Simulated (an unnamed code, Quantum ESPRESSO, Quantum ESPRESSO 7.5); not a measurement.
# Hf(0001), 4 layers, one monolayer of Ti on fcc sites: vacuum level and surface dipole

How much energy does it take to lift an electron out of Hf(0001), 4 layers, one monolayer of Ti on fcc sites, and how far do the settings matter?

Calculated with Quantum ESPRESSO 7.5; plane-wave DFT, PBE, GBRV ultrasoft pseudopotentials (geometry and cross-check by the unnamed code with PAW datasets; geometry under PBE).

## 1. Set-up

The cell holds 5 atoms: 4 Hf and 1 Ti. Cell: a = 3.200 Å, b = 3.200 Å, c = 26.594 Å, α = 90.0°, β = 90.0°, γ = 60.0°. It derives from Hf. Vacuum lies along c.

Coordinates:

```cif
data_structure
_symmetry_space_group_name_H-M 'P 1'
_symmetry_Int_Tables_number 1
_cell_length_a 3.2000
_cell_length_b 3.2000
_cell_length_c 26.5936
_cell_angle_alpha 90.000
_cell_angle_beta 90.000
_cell_angle_gamma 60.000
_cell_volume 235.83
loop_
_atom_site_label
_atom_site_type_symbol
_atom_site_fract_x
_atom_site_fract_y
_atom_site_fract_z
_atom_site_occupancy
Hf1 Hf 0.66667 0.66667 0.31211 1
Hf2 Hf 0.00000 0.00000 0.40729 1
Hf3 Hf 0.66667 0.66667 0.50247 1
Hf4 Hf 0.00000 0.00000 0.59765 1
Ti5 Ti 0.33333 0.33333 0.70273 1
```

## 2. Relaxation with the unnamed code

A relaxation in the unnamed code fixes the structure of this slab for the runs on it.

input.yaml reads:

```yaml
crystal:
  lattice:
    - [3.2, 0.0, 0.0]
    - [1.6, 2.7712812921, 0.0]
    - [0.0, 0.0, 26.5936]
  atoms:
    - { symbol: Hf, position: [0.6666666667, 0.6666666667, 0.3121051682] }
    - { symbol: Hf, position: [0.0, 0.0, 0.4072859635] }
    - { symbol: Hf, position: [0.6666666667, 0.6666666667, 0.5024667589] }
    - { symbol: Hf, position: [0.0, 0.0, 0.5976475543] }
    - { symbol: Ti, position: [0.3333333333, 0.3333333333, 0.7027288003] }
kpoints:
  mp_grid: { grid: [12, 12, 1] }
hamiltonian:
  xc: pbe
scf:
  occupations: { method: fermi_dirac, width: 0.1 }
  convergence: { dr2_threshold: 1.0e-08 }
efield:
  axis: 3
  dipole_correction: true
  ramp_position: 0.97
  ramp_width: 0.04
relax:
  f_tol: 0.01
  constraints: [{ sites: [0, 1] }]
output:
  write_potential: true
  write_density: true
  volumetric_format: npy
```

Launch:

```sh
dft run input.yaml --threads 4 --pin off --max-ram 8192MiB --backend cpu --events-out ev --progress --plain --runs-dir out
```

Numbers of over 12 decimals in the logs are rounded to 6 here.

Log:

```text
Engine: dft, aarch64-unknown-linux-gnu
Pseudopotentials: kind: paw
Pseudopotential: Hf, paw, valence charge 26, recommended cutoff 420 eV (normal), Hf.paw
Pseudopotential: Ti, paw, valence charge 12, recommended cutoff 420 eV (normal), Ti.paw
Functional definition: PBE
  parameter kappa = 0.804
  parameter beta = 0.066725
  exchange = pbe_x(kappa = kappa, mu = beta*pi^2/3)
  correlation = pbe_c(beta = beta)
Crystal: 5 atoms, lattice volume = 235.835 Å³
Basis set: ecut = 420 eV, 4685 PW (Γ), exchange–correlation on 48×48×360 points (8 copies of the dense FFT grid, shifted against one another)
Bands: 70, of which v1, the nominal top of the filled ones, is band 58 counted from 1 (57 counted from 0)
Symmetry: 6 space group operations
Space group: P3m1 (ITA 156), of the structure as read, at distance tolerance 6.2e-5 Å
k-points: 19 of 144 (time reversal used)
Non-local potential: Hf, projectors of the file, l = 0: 3, l = 1: 2, l = 2: 2, l = 3: 3
Non-local potential: Ti, projectors of the file, l = 0: 3, l = 1: 2, l = 2: 3, l = 3: 1
PAW form: soft (Blöchl's): semilocal exchange-correlation on the pseudo side does not see the compensation charge
PAW one-centre angular grid: Hf, 590 points (default); XC on 64 Gauss nodes
PAW one-centre angular grid: Ti, 590 points (default); XC on 64 Gauss nodes
Initial density: superposition of atomic densities (neutral atoms: chi_scale 0, normalization atom), corrected by the library's trained network
Initial wavefunctions: pseudopotential atomic-orbital guess
Functional: x = pbe(κ = 0.804, μ = 0.219515), c = pbe(β = 0.066725)
SCF iter   1: F=—  HF=-65382.822908 eV  |F-HF|=—  |Δ(HF+E_count)|=         —  Δρ=1.96e-2  dr2=2.31e1  ethr=1.77e-3  p=0.017 e·Å  D=1.30e-2 V/Å  ΔV_dip=-0.35 eV  dr2_dipole=7.21e0  V_vac-E_F(+/−)=4.04/4.38 eV  ⟨swp⟩=5.4  Hψ=4317  notcnv=0
efield: sawtooth ramp at fractional position 0.9700 (set: `efield.ramp_position`, or a place that a band, a saddle search or an elastic batch's reference lends), width 0.0400; the density the first Hamiltonian is built on has a dipole p = 0.017 e·Å; the dipole correction subtracts the counter field D = 1.30e-2 V/Å, which shifts the + side's vacuum level by -0.35 eV against the − side's; the planar-averaged density in the ramp window peaks in size at 1.0e-4 e/Å³
preconditioner: auto → LDOS  [metal: Δε(μ)=0.047 eV  Ē_g=17.027 eV  σ=0.100 eV  W_gap=0.12  n_scr=62 (ndim 8)  ℏωp=24.9 eV  f_vac=0.474  D(μ)=9.17/eV (n_scr^D=88)  β→1.0]
SCF iter   2: F=—  HF=-65382.583993 eV  |F-HF|=—  |Δ(HF+E_count)|=   2.39e-1  Δρ=3.52e-3  dr2=8.37e-2  ethr=1.77e-3  p=0.016 e·Å  D=1.23e-2 V/Å  ΔV_dip=-0.33 eV  dr2_dipole=3.38e-2  V_vac-E_F(+/−)=4.03/4.35 eV  ⟨swp⟩=2.2  Hψ=1675  notcnv=0
SCF iter   3: F=—  HF=-65382.581738 eV  |F-HF|=—  |Δ(HF+E_count)|=   2.25e-3  Δρ=2.37e-3  dr2=3.11e-2  ethr=7.21e-5  p=0.016 e·Å  D=1.23e-2 V/Å  ΔV_dip=-0.33 eV  dr2_dipole=7.34e-4  V_vac-E_F(+/−)=4.04/4.37 eV  ⟨swp⟩=2.0  Hψ=2508  notcnv=0
SCF iter   4: F=—  HF=-65382.578358 eV  |F-HF|=—  |Δ(HF+E_count)|=   3.38e-3  Δρ=3.89e-4  dr2=1.60e-3  ethr=2.68e-5  p=0.015 e·Å  D=1.16e-2 V/Å  ΔV_dip=-0.31 eV  dr2_dipole=2.09e-4  V_vac-E_F(+/−)=4.05/4.36 eV  ⟨swp⟩=2.0  Hψ=2448  notcnv=0
SCF iter   5: F=—  HF=-65382.578468 eV  |F-HF|=—  |Δ(HF+E_count)|=   1.10e-4  Δρ=1.75e-4  dr2=2.32e-4  ethr=1.38e-6  p=0.015 e·Å  D=1.17e-2 V/Å  ΔV_dip=-0.31 eV  dr2_dipole=9.34e-5  V_vac-E_F(+/−)=4.05/4.37 eV  ⟨swp⟩=2.0  Hψ=1637  notcnv=0
SCF iter   6: F=—  HF=-65382.578451 eV  |F-HF|=—  |Δ(HF+E_count)|=   1.76e-5  Δρ=6.76e-5  dr2=4.58e-5  ethr=2.00e-7  p=0.015 e·Å  D=1.17e-2 V/Å  ΔV_dip=-0.31 eV  dr2_dipole=3.07e-5  V_vac-E_F(+/−)=4.06/4.37 eV  ⟨swp⟩=2.1  Hψ=2030  notcnv=0
SCF iter   7: F=—  HF=-65382.578424 eV  |F-HF|=—  |Δ(HF+E_count)|=   2.63e-5  Δρ=2.46e-5  dr2=2.04e-6  ethr=3.95e-8  p=0.015 e·Å  D=1.16e-2 V/Å  ΔV_dip=-0.31 eV  dr2_dipole=6.50e-8  V_vac-E_F(+/−)=4.06/4.37 eV  ⟨swp⟩=2.1  Hψ=2001  notcnv=0
SCF iter   8: F=—  HF=-65382.578283 eV  |F-HF|=—  |Δ(HF+E_count)|=   1.41e-4  Δρ=1.12e-5  dr2=8.96e-7  ethr=1.76e-9  p=0.015 e·Å  D=1.16e-2 V/Å  ΔV_dip=-0.31 eV  dr2_dipole=4.43e-7  V_vac-E_F(+/−)=4.06/4.37 eV  ⟨swp⟩=2.4  Hψ=2298  notcnv=0
SCF iter   9: F=—  HF=-65382.578283 eV  |F-HF|=—  |Δ(HF+E_count)|=   3.20e-7  Δρ=4.51e-6  dr2=8.86e-8  ethr=7.72e-10  p=0.015 e·Å  D=1.16e-2 V/Å  ΔV_dip=-0.31 eV  dr2_dipole=6.97e-9  V_vac-E_F(+/−)=4.06/4.37 eV  ⟨swp⟩=2.3  Hψ=1847  notcnv=0
SCF iter  10: F=—  HF=-65382.578283 eV  |F-HF|=—  |Δ(HF+E_count)|=   7.99e-8  Δρ=1.98e-6  dr2=2.71e-8  ethr=8.62e-12  p=0.015 e·Å  D=1.16e-2 V/Å  ΔV_dip=-0.31 eV  dr2_dipole=7.20e-9  V_vac-E_F(+/−)=4.06/4.37 eV  ⟨swp⟩=10.2  Hψ=10504  notcnv=0
SCF iter  11: F=-65382.578283 eV  HF=-65382.578283 eV  |F-HF|=3.10e-9  |Δ(HF+E_count)|=   1.49e-8  Δρ=8.97e-7  dr2=5.28e-9  ethr=8.62e-12  p=0.015 e·Å  D=1.16e-2 V/Å  ΔV_dip=-0.31 eV  dr2_dipole=3.04e-11  V_vac-E_F(+/−)=4.06/4.37 eV  ⟨swp⟩=9.3  Hψ=9228  notcnv=0
SCF 1 converged in 11 iterations: F = -65382.578283 eV  dr2 = 5.28e-9
  greatest PAW one-centre occupation: 0.999 electrons in one spin orbital (limit 2), on the Ti atom at site 4 (counted from 0), in its partial waves of l = 0
relax step   1: F+E_penalty+E_count = -65382.57828334 eV  Δ(F+E_penalty+E_count) = +0.000e0 eV  max|allowed force component| = 1.083e0 eV/Å  Δτ_max = 0.0000 Å  (11 SCF iters, accepted)
Initial density: handed on by an earlier stage of this run
Initial wavefunctions: those handed on with the density
SCF iter   1: F=—  HF=-65383.048937 eV  |F-HF|=—  |Δ(HF+E_count)|=         —  Δρ=1.01e-2  dr2=4.03e0  ethr=3.10e-3  p=0.015 e·Å  D=1.16e-2 V/Å  ΔV_dip=-0.31 eV  dr2_dipole=9.31e-1  V_vac-E_F(+/−)=4.09/4.40 eV  ⟨swp⟩=4.5  Hψ=2805  notcnv=0
efield: sawtooth ramp at fractional position 0.9700 (set: `efield.ramp_position`, or a place that a band, a saddle search or an elastic batch's reference lends), width 0.0400; the density the first Hamiltonian is built on has a dipole p = 0.015 e·Å; the dipole correction subtracts the counter field D = 1.16e-2 V/Å, which shifts the + side's vacuum level by -0.31 eV against the − side's; the planar-averaged density in the ramp window peaks in size at 2.6e-6 e/Å³
preconditioner: auto → LDOS  [metal: Δε(μ)=0.007 eV  Ē_g=16.930 eV  σ=0.100 eV  W_gap=0.02  n_scr=62 (ndim 8)  ℏωp=24.9 eV  f_vac=0.483  D(μ)=8.92/eV (n_scr^D=88)  β→1.0]
SCF iter   2: F=—  HF=-65382.898324 eV  |F-HF|=—  |Δ(HF+E_count)|=   1.51e-1  Δρ=4.28e-3  dr2=1.28e-1  ethr=3.10e-3  p=0.023 e·Å  D=1.80e-2 V/Å  ΔV_dip=-0.48 eV  dr2_dipole=4.73e-3  V_vac-E_F(+/−)=3.90/4.38 eV  ⟨swp⟩=2.1  Hψ=1729  notcnv=0
[...]
SCF iter   9: F=—  HF=-65382.981539 eV  |F-HF|=—  |Δ(HF+E_count)|=   1.06e-6  Δρ=6.06e-6  dr2=3.79e-7  ethr=2.32e-9  p=0.021 e·Å  D=1.61e-2 V/Å  ΔV_dip=-0.43 eV  dr2_dipole=9.16e-8  V_vac-E_F(+/−)=3.94/4.36 eV  ⟨swp⟩=2.0  Hψ=1803  notcnv=0
SCF iter  10: F=—  HF=-65382.981539 eV  |F-HF|=—  |Δ(HF+E_count)|=   8.01e-8  Δρ=2.34e-6  dr2=5.58e-8  ethr=3.27e-10  p=0.021 e·Å  D=1.61e-2 V/Å  ΔV_dip=-0.43 eV  dr2_dipole=1.00e-9  V_vac-E_F(+/−)=3.94/4.36 eV  ⟨swp⟩=2.0  Hψ=1935  notcnv=0
SCF iter  11: F=-65382.981539 eV  HF=-65382.981539 eV  |F-HF|=3.52e-9  |Δ(HF+E_count)|=   2.37e-8  Δρ=9.41e-7  dr2=3.86e-9  ethr=8.62e-12  p=0.021 e·Å  D=1.61e-2 V/Å  ΔV_dip=-0.43 eV  dr2_dipole=2.75e-10  V_vac-E_F(+/−)=3.94/4.36 eV  ⟨swp⟩=10.8  Hψ=10593  notcnv=0
SCF 3 converged in 11 iterations: F = -65382.981539 eV  dr2 = 3.86e-9
relax step   3: F+E_penalty+E_count = -65382.98153918 eV  Δ(F+E_penalty+E_count) = -8.229e-2 eV  max|allowed force component| = 5.624e-1 eV/Å  Δτ_max = 0.1949 Å  (11 SCF iters, accepted)
[...]
relax step   4: F+E_penalty+E_count = -65383.00831306 eV  Δ(F+E_penalty+E_count) = -2.677e-2 eV  max|allowed force component| = 7.625e-2 eV/Å  Δτ_max = 0.1045 Å  (11 SCF iters, accepted)
[...]
relax step   5: F+E_penalty+E_count = -65383.00955036 eV  Δ(F+E_penalty+E_count) = -1.237e-3 eV  max|allowed force component| = 6.239e-3 eV/Å  Δτ_max = 0.0355 Å  (10 SCF iters, accepted)
SCF iter   1: F=—  HF=-65383.009886 eV  |F-HF|=—  |Δ(HF+E_count)|=         —  Δρ=5.60e-4  dr2=1.45e-2  ethr=9.41e-5  p=0.018 e·Å  D=1.35e-2 V/Å  ΔV_dip=-0.36 eV  dr2_dipole=6.52e-3  V_vac-E_F(+/−)=4.00/4.36 eV  ⟨swp⟩=1.9  Hψ=1797  notcnv=0
efield: sawtooth ramp at fractional position 0.9700 (set: `efield.ramp_position`, or a place that a band, a saddle search or an elastic batch's reference lends), width 0.0400; the density the first Hamiltonian is built on has a dipole p = 0.018 e·Å; the dipole correction subtracts the counter field D = 1.35e-2 V/Å, which shifts the + side's vacuum level by -0.36 eV against the − side's; the planar-averaged density in the ramp window peaks in size at 2.4e-6 e/Å³
preconditioner: auto → LDOS  [metal: Δε(μ)=0.034 eV  Ē_g=16.932 eV  σ=0.100 eV  W_gap=0.08  n_scr=62 (ndim 8)  ℏωp=24.9 eV  f_vac=0.492  D(μ)=8.27/eV (n_scr^D=74)  β→1.0]
SCF iter   2: F=—  HF=-65383.009732 eV  |F-HF|=—  |Δ(HF+E_count)|=   1.53e-4  Δρ=1.35e-4  dr2=2.05e-4  ethr=1.25e-5  p=0.018 e·Å  D=1.38e-2 V/Å  ΔV_dip=-0.37 eV  dr2_dipole=1.37e-5  V_vac-E_F(+/−)=4.00/4.36 eV  ⟨swp⟩=1.0  Hψ=1539  notcnv=0
SCF iter   3: F=—  HF=-65383.009737 eV  |F-HF|=—  |Δ(HF+E_count)|=   4.59e-6  Δρ=8.80e-5  dr2=4.74e-5  ethr=1.77e-7  p=0.018 e·Å  D=1.36e-2 V/Å  ΔV_dip=-0.36 eV  dr2_dipole=1.07e-6  V_vac-E_F(+/−)=4.00/4.36 eV  ⟨swp⟩=2.0  Hψ=2213  notcnv=0
SCF iter   4: F=—  HF=-65383.009723 eV  |F-HF|=—  |Δ(HF+E_count)|=   1.41e-5  Δρ=1.80e-5  dr2=3.55e-6  ethr=4.09e-8  p=0.018 e·Å  D=1.36e-2 V/Å  ΔV_dip=-0.36 eV  dr2_dipole=6.27e-8  V_vac-E_F(+/−)=4.00/4.36 eV  ⟨swp⟩=2.0  Hψ=2192  notcnv=0
SCF iter   5: F=—  HF=-65383.009580 eV  |F-HF|=—  |Δ(HF+E_count)|=   1.42e-4  Δρ=6.27e-6  dr2=3.29e-7  ethr=3.06e-9  p=0.018 e·Å  D=1.36e-2 V/Å  ΔV_dip=-0.36 eV  dr2_dipole=2.16e-9  V_vac-E_F(+/−)=4.00/4.36 eV  ⟨swp⟩=2.0  Hψ=2021  notcnv=0
SCF iter   6: F=—  HF=-65383.009581 eV  |F-HF|=—  |Δ(HF+E_count)|=   1.26e-7  Δρ=3.27e-6  dr2=7.49e-8  ethr=2.84e-10  p=0.018 e·Å  D=1.35e-2 V/Å  ΔV_dip=-0.36 eV  dr2_dipole=1.01e-11  V_vac-E_F(+/−)=4.00/4.36 eV  ⟨swp⟩=2.0  Hψ=1972  notcnv=0
SCF iter   7: F=—  HF=-65383.009581 eV  |F-HF|=—  |Δ(HF+E_count)|=   1.47e-8  Δρ=1.47e-6  dr2=1.96e-8  ethr=6.46e-11  p=0.018 e·Å  D=1.35e-2 V/Å  ΔV_dip=-0.36 eV  dr2_dipole=9.94e-10  V_vac-E_F(+/−)=4.00/4.36 eV  ⟨swp⟩=2.0  Hψ=2151  notcnv=0
SCF iter   8: F=-65383.009581 eV  HF=-65383.009581 eV  |F-HF|=2.20e-9  |Δ(HF+E_count)|=   2.08e-8  Δρ=7.06e-7  dr2=5.69e-9  ethr=8.62e-12  p=0.018 e·Å  D=1.35e-2 V/Å  ΔV_dip=-0.36 eV  dr2_dipole=9.60e-10  V_vac-E_F(+/−)=4.00/4.36 eV  ⟨swp⟩=9.3  Hψ=9362  notcnv=0
SCF 6 converged in 8 iterations: F = -65383.009581 eV  dr2 = 5.69e-9
relax step   6: F+E_penalty+E_count = -65383.00958053 eV  Δ(F+E_penalty+E_count) = -3.018e-5 eV  max|allowed force component| = 3.935e-4 eV/Å  Δτ_max = 0.0059 Å  (8 SCF iters, accepted)
NSCF: frozen V_eff on 19 k-points
the band table was solved once a step of the walk had ended and its energy, with any forces and stress, was formed, with the checks that follow a solve (5261 applications of the Hamiltonian). They found nothing against the state; the energy, forces and stress were not computed again (output.eigenvalues in the input reference)
WARN: The output density's exchange-correlation potential varies sharply where the density is thin. Do not read a vacuum level from v_tot or v_xc, or from such a field of the output density. On a cell that repeats whose density bears no net charge and no dipole along the vacuum's axis use v_es (v_loc + v_h of the components); under efield.dipole_correction with no amplitude use v_es + v_field, which holds any externa [...]
SCF converged after 8 iterations
Free energy (F): -65383.009581 eV
Harris-Foulkes:  -65383.009581 eV  (|F-HF|=2.20e-9)
Internal energy: -65382.740373 eV  (E = F + TS)
E sigma→0 (E₀):  -65382.874977 eV
Entropy (-TS):   -0.269207 eV (-53.841 meV/atom)
Fermi energy:    6.364637 eV
Dipole field:    D = 0.013529 V/Å  (p = 0.017632 e·Å, saw-weighted, corrected)
Work function:   Φ+ = 4.0039 eV   Φ− = 4.3637 eV
Levels:          The Fermi level and band energies are counted from a zero that moves with the ramp; work functions are not
--- Per-component energies (eV) ---
  E_band       = -1501.038383
  E_kinetic    = 1962.664831
  E_local      = -218336.854956  (includes V_loc(G=0)·N_el)
  E_nonlocal   = -4968.265065
  E_hartree    = 107752.251284
  E_xc         = -1293.959118
  E_vxc        = -1181.320854  (∫ρ·V_xc dr)
  E_paw        = -28758.338195  (= ΣΔE_a)
  E_vpaw       = 5517.806173  (= ΣTr[D̂ρ^β])
  E_aug_tail   = 0.000111  (compensation charges beyond the density's cutoff)
  E_efield     = 0.000119  (sawtooth field / dipole correction)
  E_vefield    = 0.416370  (∫n·V_field dr)
  E_ewald      = 78259.760615
  E_smearing   = -0.269207  (= −TS)
  E_closure    = -0.000000  (closes the sum)
  Σ components = -65383.009581   (vs F -65383.009581, Δ=0.00e0)
--- Forces (eV/Å), atoms counted from 1 ---
  atom   1  Hf     0.00000000    -0.00000000     0.58640078
  atom   2  Hf    -0.00000000     0.00000000    -0.58648181
  atom   3  Hf     0.00000000    -0.00000000    -0.00037741
  atom   4  Hf     0.00000000    -0.00000000     0.00039348
  atom   5  Ti    -0.00000000     0.00000000     0.00005413
  max |Σ_I F_I| component: 1.08e-5 eV/Å
--- Band table (eV; the first three rows and the last of 19) ---
  k-point 0: bands = [... 54 lower, 6.3556, 6.7384, 6.8540, 6.9427, 6.9427, 7.2592, 7.2592, 7.3809, ... 8 higher]
  k-point 1: bands = [... 54 lower, 6.3183, 6.5355, 6.6281, 6.9507, 7.0289, 7.1806, 7.2634, 7.3352, ... 8 higher]
  k-point 2: bands = [... 54 lower, 6.0312, 6.1166, 6.3334, 6.6563, 6.7682, 7.0165, 7.1842, 7.2222, ... 8 higher]
  k-point 18: bands = [... 54 lower, 5.1000, 5.3564, 5.4832, 6.2317, 6.3108, 6.3946, 6.5466, 6.6515, ... 8 higher]
--- Relaxed structure (6 steps of the walk, 6 accepted, 0 SCFs on fresh bases) ---
  F+E_penalty+E_count = -65383.00958053 eV   max|allowed force component| = 3.935e-4 eV/Å
  atoms:
    - { symbol: Hf, position: [0.666667, 0.666667, 0.3121051682] }
    - { symbol: Hf, position: [-1.8503717077624465e-17, -1.8503717077624468e-17, 0.4072859635] }
    - { symbol: Hf, position: [0.666667, 0.666667, 0.503857] }
    - { symbol: Hf, position: [-1.721491483664387e-17, -1.8503717077624478e-17, 0.601838] }
    - { symbol: Ti, position: [0.333333, 0.333333, 0.685928] }
```

It took 62 s on 4 threads of Arm Neoverse V1, shared host; peak memory 0.78 GiB.

The steps of the relaxation:

```csv
step,energy less that of the first step (eV),largest force component (eV/Å)
1,0.0000,1.0828
2,-0.3210,0.7995
3,-0.4033,0.5624
4,-0.4300,0.0762
5,-0.4313,0.0062
6,-0.4313,0.0004
```

The atoms that moved most (Å):

```
atom     dx     dy      dz  length
 Ti5  0.000  0.000  -0.447   0.447
 Hf4  0.000  0.000   0.111   0.111
 Hf3  0.000  0.000   0.037   0.037
```

Final coordinates:

```cif
data_structure
_symmetry_space_group_name_H-M 'P 1'
_symmetry_Int_Tables_number 1
_cell_length_a 3.2000
_cell_length_b 3.2000
_cell_length_c 26.5936
_cell_angle_alpha 90.000
_cell_angle_beta 90.000
_cell_angle_gamma 60.000
_cell_volume 235.83
loop_
_atom_site_label
_atom_site_type_symbol
_atom_site_fract_x
_atom_site_fract_y
_atom_site_fract_z
_atom_site_occupancy
Hf1 Hf 0.66667 0.66667 0.31211 1
Hf2 Hf 0.00000 0.00000 0.40729 1
Hf3 Hf 0.66667 0.66667 0.50386 1
Hf4 Hf 0.00000 0.00000 0.60184 1
Ti5 Ti 0.33333 0.33333 0.68593 1
```

The relaxation lowers the energy by 86 meV an atom. Held were the atoms numbered 1 and 2; the forces quoted are those on the free ones.

Numbers from this step:

```
free energy                     : -65383.0096 eV
energy at zero smearing         : -65382.8750 eV
smearing term TS                : 0.2692 eV
Fermi energy                    : 6.365 eV
symmetry operations             : 6
work function of the upper face : 4.004 eV
work function of the lower face : 4.364 eV
dipole along the normal         : 0.01763 e·Å
```

[end of part 1 of 8]

[Logs are printed without paths, hosts, clocks, repeated set-up lines and the standing remarks that a program may print on its own settings, such as how far it seeks lower states.]

[Hosts, paths, dates, database ids (printed as entryN), source tags and the programs' standing remarks are cut or masked in the printed files.]

[Maps of the electrostatic potential energy from the unnamed code leave out the sawtooth potential of an applied field or a dipole correction, so their vacuum need not be flat; planar profiles and work functions include it.]
